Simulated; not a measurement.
## 2H-VS2 monolayer in a perpendicular field

What dipole does a perpendicular field induce in the 2H-VS2 monolayer, and does the gap follow? A positive field points along +c.

Main program and level: unnamed code; plane-wave DFT, PBE+U-D4, built-in PAW.

**1. The starting structure**

The cell holds 3 atoms: 2 S and 1 V. Its edges and angles: a = 3.170 Å, b = 3.170 Å, c = 37.448 Å, α = 90.0°, β = 90.0°, γ = 120.0°. Vacuum lies along c.

**2. Relaxation**

The starting cell is a guess, so the in-plane lattice and the atoms are relaxed first, with the slab cut off from its images along the normal.

Input file input.yaml:

```yaml
crystal:
  lattice:
    - [3.17, 0.0, 0.0]
    - [-1.585, 2.74530053, 0.0]
    - [0.0, 0.0, 37.4484923681]
  atoms:
    - { symbol: S, position: [0.3333333333, 0.6666666667, 0.4566271943] }
    - { symbol: V, position: [0.0, 0.0, 0.5], spin: 1.0 }
    - { symbol: S, position: [0.3333333333, 0.6666666667, 0.5433728057] }
  periodic: [true, true, false]
magnetization:
  spin_polarized: true
kpoints:
  mp_grid: { grid: [12, 12, 1] }
hamiltonian:
  xc: pbe
  dispersion: d4
  hubbard: { sites: [{ species: V, l: d, u_eff: 2.0 }] }
scf:
  occupations: { method: fermi_dirac, width: 0.05 }
  convergence: { dr2_threshold: 1.0e-09 }
relax:
  f_tol: 0.004
  max_steps: 90
  cell: {}
output:
  write_potential: true
  write_density: true
  volumetric_format: npy
```

Run with:

```
dft run input.yaml --threads 2 --pin off --max-ram 3072MiB --backend cpu --events-out ev --progress --plain --runs-dir out
```

Numbers of over 12 decimals in the logs are rounded to 6 here.

Log:

```text
Warning: relax.cell: scf.convergence.dr2_threshold = 1e-9 eV is looser than the 1.70918209669e-10 eV advised for a relaxation that steers and ends on the stress (1e-10 eV for each atom of the cell: 3, times the square of relax.cell.stress_2d_tol = 0.05 N/m over 13.2 Å (the atoms' height at the walk's start and 5 Å past either face), 3.774e-2 GPa, over a crystal's default 0.05). What an SCF threshold leaves in a stress goes as its square root, and in the free energy as the threshold itself, and one threshold admits the most on a small cell: [figures from the program's tests cut] Set scf.convergence.dr2_threshold to 1.70918209669e-10 eV or tighter. [rest of the remark cut]
S: projections on atomic orbitals take those of the free atom [Ne] 3s2 3p4, of charge +0.00 (hamiltonian.pseudopotentials.projection_atoms); the dataset's partial waves leave at most 1.6e-7 of an orbital's norm unspanned inside its sphere
V: projections on atomic orbitals take those of the free atom [Ne] 3s2 3p6 3d3 4s2, of charge +0.00 (hamiltonian.pseudopotentials.projection_atoms); the dataset's partial waves leave at most 5.8e-7 of an orbital's norm unspanned inside its sphere
Engine: dft, aarch64-unknown-linux-gnu
Pseudopotentials: kind: paw
Pseudopotential: S, paw, valence charge 6, recommended cutoff 420 eV (normal), S.paw
Pseudopotential: V, paw, valence charge 13, recommended cutoff 420 eV (normal), V.paw
Functional definition: PBE
  parameter kappa = 0.804
  parameter beta = 0.066725
  exchange = pbe_x(kappa = kappa, mu = beta*pi^2/3)
  correlation = pbe_c(beta = beta)
Crystal: 3 atoms, lattice volume = 325.899 Å³
Basis set: ecut = 420 eV, 6353 PW (Γ), exchange–correlation on 48×48×512 points (8 copies of the dense FFT grid, shifted against one another)
Bands: 17, of which v1, the nominal top of the filled ones, is band 13 counted from 1 (12 counted from 0)
Symmetry: 12 space group operations
Space group: P-6m2 (ITA 187), of the structure as read, at distance tolerance 6.9e-5 Å
Magnetic group: BNS 187.209 (UNI 1439), of the structure as read, at distance tolerance 6.9e-5 Å
k-points: 19 of 144 (time reversal used)
Non-local potential: S, projectors of the file, l = 0: 2, l = 1: 2, l = 2: 2
Non-local potential: V, projectors of the file, l = 0: 3, l = 1: 2, l = 2: 3, l = 3: 1
PAW form: soft (Blöchl's): semilocal exchange-correlation on the pseudo side does not see the compensation charge
PAW one-centre angular grid: S, 110 points (default); XC on 64 Gauss nodes
PAW one-centre angular grid: V, 590 points (default); XC on 64 Gauss nodes
Initial density: superposition of atomic densities (neutral atoms: chi_scale 0, normalization atom)
Starting moments: Σ|m| = 1 μB on 1 of 3 sites
Initial wavefunctions: pseudopotential atomic-orbital guess
Functional: x = pbe(κ = 0.804, μ = 0.219515), c = pbe(β = 0.066725)
SCF iter   1: F=—  HF=-4718.021147 eV  |F-HF|=—  |Δ(HF+E_count)|=         —  Δρ=1.49e-2 (↑1.40e-2 ↓1.49e-2)  dr2=3.11e0  dr2_m=2.25e-2  M=0.939 μB ∫|m|=1.229 μB  β_m=1.00  ethr=3.10e-3  ⟨swp⟩=15.3  Hψ=6077  notcnv=0
preconditioner: auto → none  [metal: Δε(μ)=0.089 eV  Ē_g=7.428 eV  σ=0.050 eV  W_gap=0.38  n_scr=20 (ndim 8)  ℏωp=8.5 eV  f_vac=0.799  D(μ)=0.77/eV (n_scr^D=6)  sad-step TF]
SCF iter   2: F=—  HF=-4717.745113 eV  |F-HF|=—  |Δ(HF+E_count)|=   2.76e-1  Δρ=1.17e-2 (↑1.17e-2 ↓5.90e-3)  dr2=2.32e0  dr2_m=5.71e-2  M=0.999 μB ∫|m|=1.554 μB  β_m=1.00  ethr=3.10e-3  ⟨swp⟩=3.6  Hψ=1904  notcnv=0
preconditioner: auto → Resta (q_TF=auto, 1.778 Å⁻¹)  ε∞=2.6  [insulator: Δε(μ)=0.427 eV  Ē_g=6.720 eV  σ=0.050 eV  W_gap=0.97  n_scr=20 (ndim 8)  ℏωp=8.5 eV  f_vac=0.798  D(μ)=0.03/eV (n_scr^D=0)  ε∞_Penn≈2.6  vacuum switching on, ρ_ref=3.3e-3 e/Å³]
spin=Collinear: Resta preconditioning applied to the charge; magnetization (m = ρ↑ − ρ↓) channel mixes plain (no charge-response kernel on spin).
SCF iter   3: F=—  HF=-4717.593891 eV  |F-HF|=—  |Δ(HF+E_count)|=   1.51e-1  Δρ=4.90e-3 (↑4.90e-3 ↓4.66e-3)  dr2=3.50e-1  dr2_m=6.65e-4  M=0.999 μB ∫|m|=1.583 μB  β_m=1.00  ethr=3.10e-3  ⟨swp⟩=2.9  Hψ=1290  notcnv=0
SCF iter   4: F=—  HF=-4717.546532 eV  |F-HF|=—  |Δ(HF+E_count)|=   4.74e-2  Δρ=1.93e-3 (↑1.82e-3 ↓1.93e-3)  dr2=3.36e-2  dr2_m=2.87e-3  M=1.000 μB ∫|m|=1.677 μB  β_m=1.00  ethr=1.40e-3  ⟨swp⟩=2.6  Hψ=1294  notcnv=0
SCF iter   5: F=—  HF=-4717.559488 eV  |F-HF|=—  |Δ(HF+E_count)|=   1.30e-2  Δρ=1.81e-3 (↑1.81e-3 ↓6.16e-4)  dr2=3.77e-2  dr2_m=1.33e-3  M=1.000 μB ∫|m|=1.741 μB  β_m=1.00  ethr=1.34e-4  ⟨swp⟩=3.2  Hψ=1535  notcnv=0
SCF iter   6: F=—  HF=-4717.566168 eV  |F-HF|=—  |Δ(HF+E_count)|=   6.68e-3  Δρ=3.36e-4 (↑3.36e-4 ↓2.51e-4)  dr2=4.76e-4  dr2_m=1.31e-4  M=1.000 μB ∫|m|=1.764 μB  β_m=1.00  ethr=1.34e-4  ⟨swp⟩=2.5  Hψ=1019  notcnv=0
SCF iter   7: F=—  HF=-4717.571408 eV  |F-HF|=—  |Δ(HF+E_count)|=   5.24e-3  Δρ=3.29e-4 (↑1.11e-4 ↓3.29e-4)  dr2=5.82e-4  dr2_m=7.58e-5  M=1.000 μB ∫|m|=1.785 μB  β_m=0.30  ethr=1.91e-6  ⟨swp⟩=3.3  Hψ=1432  notcnv=0
Mixer restart at iter 7: flushing history
spin-set hold released at iteration 7 (site moments contracting): the magnetisation degrees of freedom join the quasi-Newton model from the next iteration; the mixer history was flushed
SCF iter   8: F=—  HF=-4717.574484 eV  |F-HF|=—  |Δ(HF+E_count)|=   3.08e-3  Δρ=6.36e-4 (↑6.36e-4 ↓8.31e-5)  dr2=2.35e-3  dr2_m=3.23e-4  M=1.000 μB ∫|m|=1.803 μB  β_m=0.63  ethr=1.91e-6  ⟨swp⟩=3.0  Hψ=1233  notcnv=0
SCF iter   9: F=—  HF=-4717.578010 eV  |F-HF|=—  |Δ(HF+E_count)|=   3.53e-3  Δρ=7.57e-4 (↑4.83e-4 ↓7.57e-4)  dr2=9.25e-3  dr2_m=7.49e-5  M=1.000 μB ∫|m|=1.810 μB  β_m=0.61  ethr=1.91e-6  ⟨swp⟩=2.7  Hψ=1468  notcnv=0
SCF iter  10: F=—  HF=-4717.578256 eV  |F-HF|=—  |Δ(HF+E_count)|=   2.47e-4  Δρ=2.53e-4 (↑2.53e-4 ↓2.35e-4)  dr2=6.27e-6  dr2_m=1.77e-4  M=1.000 μB ∫|m|=1.851 μB  β_m=0.81  ethr=1.91e-6  ⟨swp⟩=2.9  Hψ=1317  notcnv=0
SCF iter  11: F=—  HF=-4717.578437 eV  |F-HF|=—  |Δ(HF+E_count)|=   1.81e-4  Δρ=1.57e-4 (↑1.57e-4 ↓3.74e-5)  dr2=7.37e-5  dr2_m=2.13e-5  M=1.000 μB ∫|m|=1.873 μB  β_m=0.76  ethr=2.51e-8  ⟨swp⟩=4.2  Hψ=1670  notcnv=0
SCF iter  12: F=—  HF=-4717.578446 eV  |F-HF|=—  |Δ(HF+E_count)|=   8.77e-6  Δρ=2.67e-5 (↑2.67e-5 ↓1.88e-5)  dr2=1.04e-6  dr2_m=1.43e-6  M=1.000 μB ∫|m|=1.880 μB  β_m=0.88  ethr=2.51e-8  ⟨swp⟩=3.2  Hψ=1385  notcnv=0
SCF iter  13: F=—  HF=-4717.578452 eV  |F-HF|=—  |Δ(HF+E_count)|=   5.88e-6  Δρ=1.91e-5 (↑1.91e-5 ↓5.37e-6)  dr2=1.14e-6  dr2_m=3.97e-7  M=1.000 μB ∫|m|=1.883 μB  β_m=0.94  ethr=4.14e-9  ⟨swp⟩=3.0  Hψ=1430  notcnv=0
[...]
SCF iter   1: F=—  HF=-4717.558913 eV  |F-HF|=—  |Δ(HF+E_count)|=         —  Δρ=4.07e-3 (↑4.07e-3 ↓1.31e-6)  dr2=1.26e-2  dr2_m=1.24e-2  M=1.000 μB ∫|m|=1.506 μB  ethr=4.00e-6  ⟨swp⟩=1.0  Hψ=20205  notcnv=0
preconditioner: auto → Resta (q_TF=auto, 1.778 Å⁻¹)  ε∞=2.3  [insulator: Δε(μ)=0.661 eV  Ē_g=7.422 eV  σ=0.050 eV  W_gap=1.00  n_scr=20 (ndim 8)  ℏωp=8.5 eV  f_vac=0.812  D(μ)=0.00/eV (n_scr^D=0)  ε∞_Penn≈2.3  vacuum switching on, ρ_ref=4.0e-3 e/Å³]
spin=Collinear: Resta preconditioning applied to the charge; magnetization (m = ρ↑ − ρ↓) channel mixes plain (no charge-response kernel on spin).
SCF iter   2: F=—  HF=-4717.828523 eV  |F-HF|=—  |Δ(HF+E_count)|=         —  Δρ=2.91e-4 (↑2.91e-4 ↓6.14e-5)  dr2=1.91e-4  dr2_m=5.16e-5  M=1.000 μB ∫|m|=1.535 μB  ethr=4.00e-6  ⟨swp⟩=1.4  Hψ=12627  notcnv=0
SCF iter   3: F=—  HF=-4717.829023 eV  |F-HF|=—  |Δ(HF+E_count)|=   5.00e-4  Δρ=1.82e-5 (↑1.82e-5 ↓1.11e-5)  dr2=3.34e-6  dr2_m=9.59e-8  M=1.000 μB ∫|m|=1.537 μB  ethr=7.62e-7  ⟨swp⟩=1.4  Hψ=3585  notcnv=0
SCF iter   4: F=—  HF=-4717.829023 eV  |F-HF|=—  |Δ(HF+E_count)|=   1.25e-7  Δρ=2.65e-6 (↑2.65e-6 ↓1.81e-6)  dr2=7.67e-8  dr2_m=1.44e-9  M=1.000 μB ∫|m|=1.537 μB  ethr=1.33e-8  ⟨swp⟩=1.1  Hψ=4934  notcnv=0
SCF iter   5: F=—  HF=-4717.829023 eV  |F-HF|=—  |Δ(HF+E_count)|=   1.64e-8  Δρ=5.86e-7 (↑5.86e-7 ↓4.80e-7)  dr2=7.20e-9  dr2_m=1.38e-10  M=1.000 μB ∫|m|=1.537 μB  ethr=3.07e-10  ⟨swp⟩=1.2  Hψ=5076  notcnv=0
SCF iter   6: F=—  HF=-4717.829023 eV  |F-HF|=—  |Δ(HF+E_count)|=   1.70e-9  Δρ=1.94e-7 (↑1.94e-7 ↓1.34e-7)  dr2=6.57e-10  dr2_m=1.25e-11  M=1.000 μB ∫|m|=1.537 μB  ethr=4.00e-12  ⟨swp⟩=2.1  Hψ=5200  notcnv=0
SCF iter   7: F=-4717.829023 eV  HF=-4717.829023 eV  |F-HF|=8.19e-12  |Δ(HF+E_count)|=  1.35e-10  Δρ=4.43e-8 (↑4.43e-8 ↓2.82e-8)  dr2=2.68e-11  dr2_m=1.96e-12  M=1.000 μB ∫|m|=1.537 μB  ethr=2.63e-12  ⟨swp⟩=1.2  Hψ=4708  notcnv=0
SCF iter   8: F=-4717.829023 eV  HF=-4717.829023 eV  |F-HF|=6.18e-11  |Δ(HF+E_count)|=  3.64e-12  Δρ=4.62e-8 (↑4.62e-8 ↓2.92e-8)  dr2=2.72e-11  dr2_m=2.03e-12  M=1.000 μB ∫|m|=1.537 μB  ethr=1.00e-12  ⟨swp⟩=1.1  Hψ=5175  notcnv=0
SCF 2 converged in 8 iterations: F = -4717.829023 eV  dr2 = 2.72e-11
SCF iter   1: F=—  HF=-4717.558689 eV  |F-HF|=—  |Δ(HF+E_count)|=         —  Δρ=4.05e-3 (↑4.05e-3 ↓1.30e-6)  dr2=1.23e-2  dr2_m=1.23e-2  M=1.000 μB ∫|m|=1.507 μB  ethr=4.00e-6  ⟨swp⟩=1.0  Hψ=20224  notcnv=0
preconditioner: auto → Resta (q_TF=auto, 1.778 Å⁻¹)  ε∞=2.3  [insulator: Δε(μ)=0.556 eV  Ē_g=7.422 eV  σ=0.050 eV  W_gap=0.99  n_scr=20 (ndim 8)  ℏωp=8.5 eV  f_vac=0.812  D(μ)=0.00/eV (n_scr^D=0)  ε∞_Penn≈2.3  vacuum switching on, ρ_ref=4.0e-3 e/Å³]
spin=Collinear: Resta preconditioning applied to the charge; magnetization (m = ρ↑ − ρ↓) channel mixes plain (no charge-response kernel on spin).
SCF iter   2: F=—  HF=-4717.828560 eV  |F-HF|=—  |Δ(HF+E_count)|=         —  Δρ=2.72e-4 (↑2.72e-4 ↓5.77e-5)  dr2=1.26e-4  dr2_m=4.71e-5  M=1.000 μB ∫|m|=1.534 μB  ethr=4.00e-6  ⟨swp⟩=1.4  Hψ=12521  notcnv=0
SCF iter   3: F=—  HF=-4717.829023 eV  |F-HF|=—  |Δ(HF+E_count)|=   4.63e-4  Δρ=1.55e-5 (↑1.55e-5 ↓9.68e-6)  dr2=2.68e-6  dr2_m=6.96e-8  M=1.000 μB ∫|m|=1.537 μB  ethr=5.03e-7  ⟨swp⟩=1.4  Hψ=3634  notcnv=0
SCF iter   4: F=—  HF=-4717.829023 eV  |F-HF|=—  |Δ(HF+E_count)|=   1.03e-7  Δρ=3.04e-6 (↑3.04e-6 ↓2.14e-6)  dr2=1.22e-7  dr2_m=1.43e-9  M=1.000 μB ∫|m|=1.537 μB  ethr=1.07e-8  ⟨swp⟩=1.1  Hψ=5006  notcnv=0
SCF iter   5: F=—  HF=-4717.829023 eV  |F-HF|=—  |Δ(HF+E_count)|=   2.87e-8  Δρ=2.26e-6 (↑2.26e-6 ↓1.40e-6)  dr2=5.19e-8  dr2_m=6.59e-10  M=1.000 μB ∫|m|=1.537 μB  ethr=4.86e-10  ⟨swp⟩=1.0  Hψ=4992  notcnv=0
SCF iter   6: F=—  HF=-4717.829023 eV  |F-HF|=—  |Δ(HF+E_count)|=   5.41e-9  Δρ=4.31e-7 (↑4.31e-7 ↓2.86e-7)  dr2=3.59e-9  dr2_m=3.70e-11  M=1.000 μB ∫|m|=1.537 μB  ethr=2.08e-10  ⟨swp⟩=1.0  Hψ=3950  notcnv=0
SCF iter   7: F=-4717.829023 eV  HF=-4717.829023 eV  |F-HF|=7.91e-11  |Δ(HF+E_count)|=  8.71e-10  Δρ=4.60e-8 (↑4.60e-8 ↓4.31e-8)  dr2=3.21e-11  dr2_m=2.55e-12  M=1.000 μB ∫|m|=1.537 μB  ethr=4.00e-12  ⟨swp⟩=1.5  Hψ=3967  notcnv=0
SCF iter   8: F=-4717.829023 eV  HF=-4717.829023 eV  |F-HF|=3.00e-11  |Δ(HF+E_count)|=    0.00e0  Δρ=5.04e-8 (↑5.04e-8 ↓4.50e-8)  dr2=3.47e-11  dr2_m=3.08e-12  M=1.000 μB ∫|m|=1.537 μB  ethr=1.00e-12  ⟨swp⟩=1.2  Hψ=5656  notcnv=0
SCF 3 converged in 8 iterations: F = -4717.829023 eV  dr2 = 3.47e-11
a single-point calculation of the run's input, under the relaxation's own `scf.mixing.negative_modes` where the relaxation goes by `scf.lower_state_search: light` itself or types `scf.max_iter`, was made at the relaxed geometry, from the atoms, in 34 SCF iterations in all. It converged -0.0 meV from the relaxation's final energy, with moments (-0.10, 1.01, -0.10 Bohr magnetons, atom by atom), which does not count as lower, and the relaxation's result stands. No further magnetic order was relaxed to its end, and one can end lower (see `relax.adjacent_minimum`).
SCF converged after 4 iterations
Magnetization: 1.0000 μB (13.0000 up, 12.0000 down)
Absolute magnetization: 1.5370 μB (∫|ρ↑−ρ↓|, with the PAW one-centre terms)
Spin contamination: 0.0705 ħ² per cell (⟨S²⟩ above its minimum at these occupations)
Per-site moments (μB) at R_I (Å): [(-0.102612, 0.974517), (1.005225, 0.974517), (-0.102612, 0.974517)]
Free energy (F): -4717.829023 eV
Harris-Foulkes:  -4717.829021 eV  (|F-HF|=2.25e-6)
Internal energy: -4717.828993 eV  (E = F + TS)
E sigma→0 (E₀):  -4717.829008 eV
Entropy (-TS):   -0.000030 eV (-0.010 meV/atom)
Fermi energy:    -5.904621 eV
--- Per-component energies (eV) ---
  E_band       = -593.426382
  E_kinetic    = 550.190172
  E_local      = -53641.551042  (includes V_loc(G=0)·N_el)
  E_nonlocal   = 10.453774
  E_hartree    = 26517.144106
  E_xc         = -325.060513
  E_vxc        = -340.720493  (∫ρ·V_xc dr)
  E_hubbard    = 2.108842  (on-site DFT+U / exact-exchange correction)
  E_vhub       = 0.430000  (the Hubbard potential's part of the band-sum identity)
  E_paw        = -2312.685202  (= ΣΔE_a)
  E_vpaw       = -206.520442  (= ΣTr[D̂ρ^β])
  E_aug_tail   = 0.000266  (compensation charges beyond the density's cutoff)
  E_ewald      = 24482.362270
  E_disp       = -0.791667  (pairwise vdW)
  E_smearing   = -0.000030  (= −TS)
  E_closure    = 0.000000  (closes the sum)
  Σ components = -4717.829023   (vs F -4717.829023, Δ=0.00e0)
--- Forces (eV/Å), atoms counted from 1 ---
  atom   1  S      0.00000000    -0.00000000    -0.00137582
  atom   2  V      0.00000000    -0.00000000     0.00000000
  atom   3  S      0.00000000    -0.00000000     0.00137582
  max |Σ_I F_I| component: 8.10e-17 eV/Å
--- 2D stress c σ (N/m, compression-positive) ---
        0.010275       0.000000       0.000000
        0.000000       0.010275       0.000000
        0.000000       0.000000       0.000000
  P = ½ c Tr σ = 0.0103 N/m
--- Band table (eV; the first three rows and the last of 38) ---
  k-point 0 ↑: bands = [... 9 lower, -7.4490, -7.1327, -7.1327, -6.2493, -3.4660, -3.4660, -3.3772, -3.3772]
  k-point 1 ↑: bands = [... 9 lower, -7.7614, -7.2617, -6.9455, -6.2942, -3.6921, -3.6841, -3.5216, -3.3677]
  k-point 2 ↑: bands = [... 9 lower, -8.0260, -7.5749, -6.9011, -6.4714, -4.2430, -3.9362, -3.8800, -3.1449]
  k-point 18 ↓: bands = [... 9 lower, -9.1604, -9.0278, -7.3471, -4.7063, -3.2912, -3.1423, -2.6090, -1.9818]
  the weakly bound empty levels are not read free of the cell's end (hubbard_term)
--- Relaxed structure (5 steps of the walk, 5 accepted, 1 SCFs on fresh bases) ---
  F+E_penalty+E_count = -4717.82902327 eV   max|allowed force component| = 1.376e-3 eV/Å   (the final SCF, on the basis selected at the relaxed cell)
  cell:  # Å, volume = 326.2275 Å³
    - [3.171595, 0, 0.0]
    - [-1.585798, 2.746682, 0.0]
    - [0.0, 0.0, 37.4484923681]
  atoms:
    - { symbol: S, position: [0.333333, 0.666667, 0.460139] }
    - { symbol: V, position: [0, -2.878355989888598e-17, 0.5] }
    - { symbol: S, position: [0.333333, 0.666667, 0.539861] }
```

Elapsed: 5.3 min, on 2 threads of Arm Neoverse V1, shared host; peak memory 1.3 GiB.

Step by step:

```tsv
step	energy less that of the first step (eV)	largest force component (eV/Å)	volume (Å³)
1	0.0000	1.7911	325.90
2	-0.1795	0.7784	341.23
3	-0.2464	0.1670	330.00
4	-0.2501	0.0507	327.45
5	-0.2506	0.0014	326.23
6*	-0.2506	0.0014	326.23
6*	-0.2506	0.0014	326.23
```

Relaxation steps marked * repeat the geometry before them on a plane-wave basis chosen anew for their cell, so energy and pressure can jump there.

```tsv
cell as run	before	after	change
a (Å)	3.170	3.172	+0.1 %
b (Å)	3.170	3.172	+0.1 %
```

The atoms that moved most (Å, along periodic axes as changes of fractional coordinates times the final cell, across vacuum about the mean position):

```tsv
atom	dx	dy	dz	length
S3	0.000	0.000	-0.132	0.132
S1	0.000	0.000	0.132	0.132
```

Final coordinates:

```xyz
3
Lattice="3.1716 0.0000 0.0000 -1.5858 2.7467 0.0000 0.0000 0.0000 37.4485" Properties=species:S:1:pos:R:3
S     0.0000    1.8311   17.2315
V     0.0000    0.0000   18.7242
S     0.0000    1.8311   20.2170
```

This step gave:

- total moment: 1.0000 μB
- site moments: -0.1026, 1.005, -0.1026 μB

Site moment by atom:

```tsv
atom	site moment (μB)
S1	-0.10
V2	1.01
S3	-0.10
```

The lattice constant a goes from 3.170 to 3.172 Å.

(Part 1 of 4 ends here.)

[Logs are printed without paths, hosts, clocks, repeated set-up lines and the standing remarks that a program may print on its own settings, such as how far it seeks lower states.]

[Hosts, paths, dates, database ids (printed as entryN), source tags and the programs' standing remarks are cut or masked in the printed files.]

[Maps of the electrostatic potential energy from the program leave out the sawtooth potential of an applied field or a dipole correction, so their vacuum need not be flat; planar profiles and work functions include it.]
